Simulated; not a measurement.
**What other settings do to the phonons of LaBi (model cell, started as wurtzite)**

Wanted: the effect of changed and faulty phonon settings on LaBi (model cell, started as wurtzite).

Main program and level: unnamed code; DFT r2SCAN, scalar-relativistic, plane waves, PAW.

This is a report of a sequence of runs, with most program output left out.

The structure was built from a prototype and need not be the compound's stable phase.

## Step 1: The structure

It takes space group P6_3/mmc (No. 194, hexagonal). Conventional cell: a = 5.639 Å, b = 5.639 Å, c = 6.594 Å, α = 90.00°, β = 90.00°, γ = 120.00°. La has 5 Bi at 3.26 to 3.30 Å nearest. Nearest to Bi lie 5 La at 3.26 to 3.30 Å. Farther neighbours are not listed.

## Step 2: Modes at Γ

The cell comes from relaxations at this level that are not shown. The zone centre comes first: it holds the modes that light can see, as far as symmetry allows. No field response is asked.

Input file input.yaml:

```yaml
crystal:
  lattice:
    - [5.6390933667, 0.0, 0.0]
    - [-2.8195466834, 4.8835981099, 0.0]
    - [0.0, 0.0, 6.5936939035]
  atoms:
    - { symbol: La, position: [0.3333333333, 0.6666666667, -0.0624978928] }
    - { symbol: La, position: [0.6666666667, 0.3333333333, 0.4375021072] }
    - { symbol: Bi, position: [0.3333333333, 0.6666666667, 0.4374978928] }
    - { symbol: Bi, position: [0.6666666667, 0.3333333333, 0.9374978928] }
kpoints:
  mp_grid: { grid: [6, 6, 6] }
hamiltonian:
  xc: r2scan
scf:
  occupations: { method: gaussian, width: 0.01 }
output:
  eigenvalues: true
phonons:
  method: dfpt
```

The run is started by

```sh
$ dft run input.yaml --threads 4 --pin off --max-ram 7168MiB --backend cpu --events-out ev --progress --plain --runs-dir out
```

Wall time 4.3 min (4 threads of Arm Neoverse V2, shared host); peak memory 5.3 GiB.

Numbers from this step:

```
gap on the k-mesh                                       : 0.1422 eV
volume per atom                                         : 45.40 Å³
sum-rule residual before enforcement                    : 1.92e-4 eV/Å²
point group                                             : 6/mmm
highest optical mode at the zone centre (no LO-TO term) : 119.5 cm⁻¹
lowest optical zone-centre mode                         : 49.16 cm⁻¹
```

Without the LO-TO term. Patterns of degenerate modes are one choice out of their space. Modes at Γ, with each element's share of the kinetic energy:

```
mode  frequency (cm⁻¹)  symmetry  La %  Bi %
   1               0.0  acoustic    40    60
   2               0.0  acoustic    40    60
   3               0.0  acoustic    40    60
   4              49.2       E2g    29    71
   5              49.2       E2g    29    71
   6              61.8       B1g    25    75
   7             100.5       A2u    60    40
   8             111.7       E1u    60    40
   9             111.7       E1u    60    40
  10             114.1       E2g    71    29
  11             114.1       E2g    71    29
  12             119.5       B1g    75    25
```

Displacements in mode 5 (49.2 cm⁻¹), the largest set to 1:
```
La1  0.00  0.78  0.00
La2  0.00 -0.78  0.00
Bi3  0.00 -1.00  0.00
Bi4  0.00  1.00  0.00
```

Displacements in mode 10 (114.1 cm⁻¹), the largest set to 1:
```
La1  0.00 -1.00  0.00
La2  0.00  1.00  0.00
Bi3  0.00 -0.52  0.00
Bi4  0.00  0.52  0.00
```

Before it was imposed, the acoustic sum rule was missed by 1.9e-4 eV/Å². Small misses are needed for a sound result but don't prove that mesh and cutoff are converged. The lowest optical mode is real, 49.2 cm⁻¹.

## Step 3: Phonons on a q mesh

The mesh has a single point along some directions, so zone-edge points there are not solved. Linear response on a 2×2×1 q mesh gives force constants as far as a supercell of that size would.

Changes to input.yaml since step 2:

```diff
@@ -20 +20,9 @@
   method: dfpt
+  qmesh: [2, 2, 1]
+  temperatures: { t_max: 1000, t_step: 50 }
+  qpath:
+    path:
+      - [[0.0, 0.0, 0.0], [0.5, 0.0, 0.0], [0.33333333, 0.33333333, 0.0], [0.0, 0.0, 0.0], [0.0, 0.0, 0.5], [0.5, 0.0, 0.5], [0.33333333, 0.33333333, 0.5], [0.0, 0.0, 0.5]]
+      - [[0.5, 0.0, 0.5], [0.5, 0.0, 0.0]]
+      - [[0.33333333, 0.33333333, 0.5], [0.33333333, 0.33333333, 0.0]]
+    npoints: 10
```

Run time: 9.9 min. Hardware: 4 threads; peak memory 5.6 GiB.

This step gave:

| Quantity | Value |
| --- | --- |
| lowest mode on the q mesh (acoustic modes at Γ apart) | 7.08 cm⁻¹ |
| highest frequency at a solved wavevector (no LO-TO term at Γ) | 120.5 cm⁻¹ |

Frequencies (cm⁻¹) solved at each irreducible wavevector; negative means imaginary. Frequencies by wavevector, by row:

```
q in reciprocal lattice units  star  mode 1  mode 2  mode 3  mode 4  mode 10  mode 11  mode 12
                        0 0 0     1       0       0       0    49.2    114.1    114.1    119.5
                     0 -0.5 0     3     7.1    38.9    51.9    52.2    115.8    116.8    120.5
```

Symmetry leaves 2 wavevectors to solve. The lowest mode among them, the acoustic zeros apart, lies at q = (0, -0.5, 0) and is real, 7.1 cm⁻¹.

## Step 4: Test: SCF threshold 1e-05 eV

The change under test: SCF threshold 1e-05 eV. Left out, the threshold of a response run is 1e-10 eV or tighter, since second derivatives need a tighter ground state than energies do; the typed value is looser. Against the base run the input also has a cap on SCF iterations.

Changes to input.yaml since step 3:

```diff
@@ -16,2 +16,4 @@
   occupations: { method: gaussian, width: 0.01 }
+  max_iter: 50
+  convergence: { dr2_threshold: 1.0e-05 }
 output:
```

Elapsed: 3.5 min, on 4 threads; peak memory 5.3 GiB.

Residual by cycle:

cycle, log10 residual and a bar from the least value:
```
        1       -0.7 ##############################
        2       -1.5 #########################
        3       -2.9 #################
        4       -3.6 #############
        5       -4.9 ######
        6       -5.8
```

The run was cut off at its time limit.

After 6 cycles the residual stands at 1.5e-6.

The program's message: “Warning: the atoms were moved onto the symmetric positions of the space group found under crystal.symmetry.tolerance 1.0e-5 (fractional; no operation is sought that the atoms, as they stand in a round …”

The fault put into the input: an SCF threshold too loose for phonons.

## Step 5: Test: a typed displacement of 0.01 Å

The change under test: a typed displacement of 0.01 Å. A short step drowns in force noise and a long one picks up anharmonic terms. Against the base run the input also has finite displacements, to which this key belongs, in place of linear response, in the unit cell.

input.yaml, the sections that differ from step 4:

```yaml
scf:
  occupations: { method: gaussian, width: 0.01 }
phonons:
  method: fd
  supercell: [1, 1, 1]
  amplitude: 0.01
# crystal, kpoints, hamiltonian, output: as in step 4
```

It took 76 s on 4 threads; peak memory 1.5 GiB.

The run was cut off at the time limit after its SCF cycle had converged; no result of it is taken.

The program's message: “Warning: the atoms were moved onto the symmetric positions of the space group found under crystal.symmetry.tolerance 1.0e-5 (fractional; no operation is sought that the atoms, as they stand in a round …”

## Step 6: Test: Fermi-Dirac smearing 0.025 eV

The change under test: Fermi-Dirac smearing 0.025 eV. Smearing changes how the states near the Fermi level or the gap screen a displacement.

input.yaml, the sections that differ from step 5:

```yaml
scf:
  occupations: { method: fermi_dirac, width: 0.025 }
phonons:
  method: dfpt
  qmesh: [2, 2, 1]
  temperatures: { t_max: 1000, t_step: 50 }
  qpath:
    path:
      - [[0.0, 0.0, 0.0], [0.5, 0.0, 0.0], [0.33333333, 0.33333333, 0.0], [0.0, 0.0, 0.0], [0.0, 0.0, 0.5], [0.5, 0.0, 0.5], [0.33333333, 0.33333333, 0.5], [0.0, 0.0, 0.5]]
      - [[0.5, 0.0, 0.5], [0.5, 0.0, 0.0]]
      - [[0.33333333, 0.33333333, 0.5], [0.33333333, 0.33333333, 0.0]]
    npoints: 10
# crystal, kpoints, hamiltonian, output: as in step 5
```

Wall time 3.5 min (4 threads); peak memory 5.3 GiB.

The run was cut off at the time limit after its SCF cycle had converged; no result of it is taken.

The program's message: “Warning: the atoms were moved onto the symmetric positions of the space group found under crystal.symmetry.tolerance 1.0e-5 (fractional; no operation is sought that the atoms, as they stand in a round …”

## Step 7: Results

```yaml
highest_optical_mode_at_the_zone_centre_no_lo_to_term_base: 119 cm⁻¹
lowest_optical_zone_centre_mode_base: 49.2 cm⁻¹
```

What this shows: With SCF threshold 1e-05 eV the run was stopped at its time limit after 212 s, which says nothing on the setting. With a typed displacement of 0.01 Å the run was stopped at its time limit after 76 s, which says nothing on the setting. With Fermi-Dirac smearing 0.025 eV the run was stopped at its time limit after 212 s, which says nothing on the setting. The q mesh is too sparse to interpolate, so only the solved wavevectors are given. The relaxed cell left the space group of the starting entry, even within 0.1 Å, so it may not be the phase that the entry, or a measurement on it, describes. Where the field response was not run the interpolation lacks the dipole term, so the LO-TO splitting is missing from branches, density of states and sums. Spin-orbit coupling is left out, which can matter for the heavy elements here. A phonon run warned that its eigensolver left some bands unconverged in a pass. The starting cell was built on a prototype and not taken from a measurement, so the phase need not exist. These are harmonic frequencies at zero temperature: anharmonic shifts, linewidths and thermal expansion are left out.

[Logs are printed without paths, hosts, clocks, repeated set-up lines and the standing remarks that a program may print on its own settings, such as how far it seeks lower states.]

[Hosts, paths, dates, database ids (printed as entryN), source tags and the programs' standing remarks are cut or masked in the printed files.]
